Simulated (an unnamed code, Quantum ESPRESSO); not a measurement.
# Band edges of F-CC-F chair, 1 layer under strain, part 2 of 2

How do the band edges of F-CC-F chair, 1 layer move against the vacuum when the sheet is stretched?

Quantum ESPRESSO 7.5; plane-wave DFT, PBE, GBRV ultrasoft pseudopotentials; geometry by the unnamed code with PAW datasets.

So far: Set-up; Relaxation with the unnamed code.

### Step 3. Running the series

Under ESM bc1 levels count from the vacuum, or from the mean of the two vacuum levels where the sheet has a dipole, so band edges at unlike strains can be compared.

Level of this step: plane-wave DFT, PBE, GBRV ultrasoft pseudopotentials (Quantum ESPRESSO 7.5).

Input file run.py:

```python
import json
import numpy as np
from ase import Atoms
from ase.calculators.espresso import Espresso, EspressoProfile

profile = EspressoProfile(command='mpirun -n 2 pw.x -nk 2', pseudo_dir='../pseudo')
pseudopotentials = {'C': 'c_pbe_v1.2.uspp.F.UPF', 'F': 'f_pbe_v1.4.uspp.F.UPF'}
system = {'ecutwfc': 40, 'ecutrho': 200, 'occupations': 'smearing', 'smearing': 'fd', 'degauss': 0.002}


def calculator(name, kpts, **extra):
    data = dict(control=dict(tprnfor=True, verbosity='high', disk_io='none'),
                system=system | extra,
                electrons=dict(conv_thr=1e-09, mixing_beta=0.4, mixing_mode='plain',
                               electron_maxstep=100))
    return Espresso(profile=profile, directory=name, pseudopotentials=pseudopotentials, kpts=kpts, input_data=data)


def centre(atoms):
    z = atoms.positions[:, 2]
    atoms.positions[:, 2] -= (z.max() + z.min()) / 2  # ESM wants the slab about z = 0
    return atoms

sheet = Atoms(
    ['F', 'C', 'C', 'F'],
    scaled_positions=[
        [0.6666666667, 0.3333333333, 0.4109270663],
        [0.6666666667, 0.3333333333, 0.4864437990],
        [0.3333333333, 0.6666666667, 0.5135560407],
        [0.3333333333, 0.6666666667, 0.5890730940]],
    cell=[
        [2.605753026495, 0.000000000000, 0.000000000000],
        [-1.302876513248, 2.256648316933, 0.000000000000],
        [0.000000000000, 0.000000000000, 18.166666666700]],
    pbc=True)

rows = []
for strain in [-0.03, -0.015, 0.0, 0.015, 0.03]:
    atoms = sheet.copy()
    atoms.set_cell(sheet.cell.array * [[1 + strain], [1 + strain], [1]], scale_atoms=True)
    atoms = centre(atoms)
    atoms.calc = calculator(f's{strain:+.3f}', (18, 18, 1), assume_isolated='esm', esm_bc='bc1', nbnd=15)
    energy = atoms.get_potential_energy()
    levels = np.array([atoms.calc.get_eigenvalues(kpt=i) for i in range(len(atoms.calc.get_ibz_k_points()))])
    top, bottom = levels[:, 10].max(), levels[:, 11].min()
    direct = (levels[:, 11] - levels[:, 10]).min()
    rows.append([strain, energy, top, bottom, direct])
    print(f'strain {strain:+.3f}: E = {energy:.5f} eV, valence top {top:.3f}, conduction bottom {bottom:.3f}, '
          f'gap {bottom - top:.3f}, least direct gap {direct:.3f} eV')

x, energy, top, bottom, direct = np.array(rows).T
area = np.linalg.norm(np.cross(*sheet.cell[:2]))
stiffness = np.polyfit(x, energy, 2)[0] / area * 16.0218  # C11 + C12, heights clamped
print(f'valence and conduction edges move by {np.polyfit(x, top, 1)[0]:.2f} and {np.polyfit(x, bottom, 1)[0]:.2f} eV per unit biaxial strain')
print(f'C11 + C12 with clamped heights: {stiffness:.1f} N/m')
json.dump(dict(rows=rows, stiffness=stiffness), open('result.json', 'w'))
```

Run with:

```sh
OMP_NUM_THREADS=1 python run.py
```

Output:

```text
strain -0.030: E = -1634.36110 eV, valence top -7.713, conduction bottom -4.655, gap 3.058, least direct gap 3.058 eV
strain -0.015: E = -1634.43360 eV, valence top -7.766, conduction bottom -4.640, gap 3.126, least direct gap 3.126 eV
strain +0.000: E = -1634.45676 eV, valence top -7.806, conduction bottom -4.633, gap 3.172, least direct gap 3.172 eV
strain +0.015: E = -1634.43683 eV, valence top -7.833, conduction bottom -4.637, gap 3.196, least direct gap 3.196 eV
strain +0.030: E = -1634.37942 eV, valence top -7.849, conduction bottom -4.651, gap 3.198, least direct gap 3.198 eV
valence and conduction edges move by -2.27 and 0.07 eV per unit biaxial strain
C11 + C12 with clamped heights: 262.0 N/m
```

The input that ASE wrote for the first run, and its log:

```
&CONTROL
   verbosity        = 'high'
   tprnfor          = .true.
   disk_io          = 'none'
   pseudo_dir       = '../pseudo'
/
&SYSTEM
   nbnd             = 15
   ecutwfc          = 40
   ecutrho          = 200
   occupations      = 'smearing'
   degauss          = 0.002
   smearing         = 'fd'
   assume_isolated  = 'esm'
   esm_bc           = 'bc1'
   ntyp             = 2
   nat              = 4
   ibrav            = 0
/
&ELECTRONS
   electron_maxstep = 100
   conv_thr         = 1e-09
   mixing_mode      = 'plain'
   mixing_beta      = 0.4
/
&IONS
/
&CELL
/
&FCP
/
&RISM
/
ATOMIC_SPECIES
F 18.998403163 f_pbe_v1.4.uspp.F.UPF
C 12.011 c_pbe_v1.2.uspp.F.UPF

K_POINTS automatic
18 18 1  0 0 0

CELL_PARAMETERS angstrom
2.52758043570015 0.00000000000000 0.00000000000000
-1.26379021785056 2.18894886742501 0.00000000000000
0.00000000000000 0.00000000000000 18.16666666670000

ATOMIC_POSITIONS angstrom
F 1.2637902180 0.7296496224 -1.6181597516  
C 1.2637902180 0.7296496224 -0.2462724409  
C -0.0000000001 1.4592992450 0.2462666167  
F -0.0000000001 1.4592992450 1.6181597516
```

```text
Program PWSCF v.7.5 starts
[citation notice left out]

     Parallel version (MPI & OpenMP), running on       2 processor cores
     Number of MPI processes:                 2
     Threads/MPI process:                     1

     MPI processes distributed on     1 nodes
[... 1 line left out ...]

Warning: card &CELL ignored
Warning: card &FCP ignored
Warning: card &RISM ignored

     Current dimensions of program PWSCF are:
     Max number of different atomic species (ntypx) = 10
     Max number of k-points (npk) =  40000
     Max angular momentum in pseudopotentials (lmaxx) =  4
     Message from routine setup:
     using ibrav=0 with symmetry is DISCOURAGED, use correct ibrav instead

     K-points division:     npool     =       2
     Subspace diagonalization in iterative solution of the eigenvalue problem:
     a serial algorithm will be used

     G-vector sticks info
     --------------------
     sticks:   dense  smooth     PW     G-vecs:    dense   smooth      PW
     Sum         313     253     85                32483    23287    4363

     Using Slab Decomposition

     bravais-lattice index     =            0
     lattice parameter (alat)  =       4.7764  a.u.
     unit-cell volume          =     678.2854 (a.u.)^3
     number of atoms/cell      =            4
     number of atomic types    =            2
     number of electrons       =        22.00
     number of Kohn-Sham states=           15
     kinetic-energy cutoff     =      40.0000  Ry
     charge density cutoff     =     200.0000  Ry
     scf convergence threshold =      1.0E-09
     mixing beta               =       0.4000
     number of iterations used =            8  plain     mixing
     Exchange-correlation= SLA  PW   PBE  PBE
                           (   1   4   3   4   0   0   0)

     Effective Screening Medium Method
     =================================
     Boundary Conditions: Vacuum-Slab-Vacuum
     total charge in unit cell        =   0.0000
     grid points for fit at edges     =        4

[... 10 lines left out ...]
     PseudoPot. # 1 for F  read from file:
     ../pseudo/f_pbe_v1.4.uspp.F.UPF
     Pseudo is Ultrasoft, Zval =  7.0
     Generated by new atomic code, or converted to UPF format
     Using radial grid of  799 points,  4 beta functions with:
                l(1) =   0
                l(2) =   0
                l(3) =   1
                l(4) =   1
     Q(r) pseudized with  8 coefficients,  rinner =    0.950   0.950   0.950

     PseudoPot. # 2 for C  read from file:
     ../pseudo/c_pbe_v1.2.uspp.F.UPF
     Pseudo is Ultrasoft + core correction, Zval =  4.0
     Generated by new atomic code, or converted to UPF format
     Using radial grid of  721 points,  4 beta functions with:
                l(1) =   0
                l(2) =   0
                l(3) =   1
                l(4) =   1
     Q(r) pseudized with  8 coefficients,  rinner =    1.100   1.100   1.100

[... 822 lines left out ...]
     estimated scf accuracy    <          8.8E-10 Ry
     smearing contrib. (-TS)   =       0.00000000 Ry
     internal energy E=F+TS    =    -120.12333600 Ry

     The total energy is F=E-TS. E is the sum of the following terms:
     one-electron contribution =     873.92193864 Ry
     hartree contribution      =    -434.37198240 Ry
     xc contribution           =     -25.98851168 Ry
     ewald contribution        =    -533.68478056 Ry

     convergence has been achieved in  18 iterations

     negative rho (up, down):  2.337E-04 0.000E+00

     Forces acting on atoms (cartesian axes, Ry/au):

     atom    1 type  1   force =     0.00000000    0.00000000   -0.01341539
     atom    2 type  2   force =    -0.00000000    0.00000000    0.00457656
     atom    3 type  2   force =     0.00000000   -0.00000000   -0.00457656
     atom    4 type  1   force =     0.00000000    0.00000000    0.01341539
     The non-local contrib.  to forces
     atom    1 type  1   force =     0.00000000    0.00000000    2.54774337
     atom    2 type  2   force =     0.00000000    0.00000000   -0.40075460
     atom    3 type  2   force =     0.00000000   -0.00000000    0.40075460
     atom    4 type  1   force =     0.00000000    0.00000000   -2.54774337
     The ionic contribution  to forces
     atom    1 type  1   force =    -0.00000000    0.00000000  -68.77627481
     atom    2 type  2   force =    -0.00000000    0.00000000   -3.16069077
     atom    3 type  2   force =     0.00000000   -0.00000000    3.16072667
     atom    4 type  1   force =     0.00000000   -0.00000000   68.77623891
     The local contribution  to forces
     atom    1 type  1   force =    -0.00000002    0.00000001   66.21517581
     atom    2 type  2   force =    -0.00000000    0.00000000    3.56260726
     atom    3 type  2   force =     0.00000000   -0.00000000   -3.56246189
     atom    4 type  1   force =     0.00000001   -0.00000001  -66.21517883
     The core correction contribution to forces
     atom    1 type  1   force =     0.00000000    0.00000000    0.00000000
     atom    2 type  2   force =     0.00000000   -0.00000000    0.00351129
     atom    3 type  2   force =    -0.00000000    0.00000000   -0.00351138
     atom    4 type  1   force =     0.00000000    0.00000000    0.00000000
     The Hubbard contrib.    to forces
     atom    1 type  1   force =     0.00000000    0.00000000    0.00000000
     atom    2 type  2   force =     0.00000000    0.00000000    0.00000000
     atom    3 type  2   force =     0.00000000    0.00000000    0.00000000
     atom    4 type  1   force =     0.00000000    0.00000000    0.00000000
     The SCF correction term to forces
     atom    1 type  1   force =     0.00000000   -0.00000000   -0.00007922
     atom    2 type  2   force =     0.00000000   -0.00000000   -0.00000603
     atom    3 type  2   force =    -0.00000000    0.00000000    0.00000603
     atom    4 type  1   force =    -0.00000000   -0.00000000    0.00007922

     Total force =     0.020046     Total SCF correction =     0.000112
     Message from routine punch:
     Nothing written, as per user request (disk_io='none')

[... 1 line left out ...]

[... 1 line left out ...]

[... 1 line left out ...]

[... 3 lines left out ...]

[... 1 line left out ...]

[... 2 lines left out ...]

[... 1 line left out ...]

[... 1 line left out ...]

=------------------------------------------------------------------------------=
   JOB DONE.
=------------------------------------------------------------------------------=
```

Numbers from this step:

| Quantity | Value |
| --- | --- |
| biaxial stiffness | 262.0 N/m |

Band edge from the vacuum level against biaxial strain:

```tsv
biaxial strain (%)	valence top (eV)	conduction bottom (eV)
-3.00	-7.71	-4.65
-1.50	-7.77	-4.64
0.00	-7.81	-4.63
1.50	-7.83	-4.64
3.00	-7.85	-4.65
```

Gap against biaxial strain:

```tsv
biaxial strain (%)	on the mesh (eV)	least direct (eV)
-3.00	3.06	3.06
-1.50	3.13	3.13
0.00	3.17	3.17
1.50	3.20	3.20
3.00	3.20	3.20
```

Table of energy over the lowest by biaxial strain:

```tsv
biaxial strain (%)	energy over the lowest (meV)
-3.00	95.7
-1.50	23.2
0.00	0
1.50	19.9
3.00	77.3
```

### Step 4. The script: LDA, GBRV ultrasoft

Level of this step: plane-wave DFT, LDA, GBRV ultrasoft pseudopotentials (Quantum ESPRESSO 7.5).

run.py, as its differences from the input of step 3:

```diff
@@ -6,3 +6,3 @@
 profile = EspressoProfile(command='mpirun -n 2 pw.x -nk 2', pseudo_dir='../pseudo')
-pseudopotentials = {'C': 'c_pbe_v1.2.uspp.F.UPF', 'F': 'f_pbe_v1.4.uspp.F.UPF'}
+pseudopotentials = {'C': 'c_lda_v1.2.uspp.F.UPF', 'F': 'f_lda_v1.4.uspp.F.UPF'}
 system = {'ecutwfc': 40, 'ecutrho': 200, 'occupations': 'smearing', 'smearing': 'fd', 'degauss': 0.002}
```

Run with:

```sh
OMP_NUM_THREADS=1 python run.py
```

Output:

```text
strain -0.030: E = -1634.06508 eV, valence top -8.058, conduction bottom -5.152, gap 2.906, least direct gap 2.906 eV
strain -0.015: E = -1634.07338 eV, valence top -8.106, conduction bottom -5.139, gap 2.967, least direct gap 2.967 eV
strain +0.000: E = -1634.03540 eV, valence top -8.140, conduction bottom -5.133, gap 3.008, least direct gap 3.008 eV
strain +0.015: E = -1633.95735 eV, valence top -8.163, conduction bottom -5.135, gap 3.028, least direct gap 3.028 eV
strain +0.030: E = -1633.84454 eV, valence top -8.175, conduction bottom -5.147, gap 3.028, least direct gap 3.028 eV
valence and conduction edges move by -1.95 and 0.08 eV per unit biaxial strain
C11 + C12 with clamped heights: 244.2 N/m
```

This step gave:

```
biaxial stiffness : 244.2 N/m
```

Band edge from the vacuum level against biaxial strain:

```tsv
biaxial strain (%)	valence top (eV)	conduction bottom (eV)
-3.00	-8.06	-5.15
-1.50	-8.11	-5.14
0.00	-8.14	-5.13
1.50	-8.16	-5.14
3.00	-8.18	-5.15
```

Gap against biaxial strain:

```tsv
biaxial strain (%)	on the mesh (eV)	least direct (eV)
-3.00	2.91	2.91
-1.50	2.97	2.97
0.00	3.01	3.01
1.50	3.03	3.03
3.00	3.03	3.03
```

The energy over the lowest by biaxial strain:

```tsv
biaxial strain (%)	energy over the lowest (meV)
-3.00	8.30
-1.50	0
0.00	38.0
1.50	116
3.00	229
```

### Step 5. By hand

Under equal strain ε in the plane, E = A (C11 + C12) ε². From the points at ±1.5 %: d²E/dε² = (23.16 + 19.93 − 2 × 0.00) meV / 0.015² = 192 eV, and 192/(2 × 5.880 Å²) × 16.02 = 261 N/m.

### Step 6. Outcome

```yaml
c11_c12_heights_clamped_pbe_gbrv_ultrasoft: 262 N/m
gap_on_the_mesh_at_zero_strain_pbe_gbrv_ultrasoft: 3.17 eV
valence_top_below_the_vacuum_at_zero_strain_pbe_gbrv_ultrasoft: 7.81 eV
shift_of_the_valence_top_per_unit_biaxial_strain_pbe_gbrv_ultrasoft: -2.3 eV
shift_of_the_conduction_bottom_per_unit_biaxial_strain_pbe_gbrv_ultrasoft: 0.1 eV
c11_c12_heights_clamped_lda_gbrv_ultrasoft: 244 N/m
gap_on_the_mesh_at_zero_strain_lda_gbrv_ultrasoft: 3.01 eV
valence_top_below_the_vacuum_at_zero_strain_lda_gbrv_ultrasoft: 8.14 eV
shift_of_the_valence_top_per_unit_biaxial_strain_lda_gbrv_ultrasoft: -2.0 eV
shift_of_the_conduction_bottom_per_unit_biaxial_strain_lda_gbrv_ultrasoft: 0.1 eV
```

In words: The sheet's biaxial stiffness comes to 262 N/m and its gap at zero strain to 3.17 eV (PBE, GBRV ultrasoft). From −3 % to +3 % the gap on the mesh goes from 3.06 to 3.20 eV; it is direct at every strain. Heights are clamped under strain, which makes a sheet with several atomic planes too stiff. Zero strain is the PBE cell; under LDA the energy is lowest near -2.1 %, so its stiffness is taken away from its own minimum. Semilocal gaps are too small.

[Logs are printed without paths, hosts, clocks, repeated set-up lines and the standing remarks that a program may print on its own settings, such as how far it seeks lower states.]

[Hosts, paths, dates, database ids (printed as entryN), source tags and the programs' standing remarks are cut or masked in the printed files.]

[Maps of the electrostatic potential energy from the unnamed code leave out the sawtooth potential of an applied field or a dipole correction, so their vacuum need not be flat; planar profiles and work functions include it.]
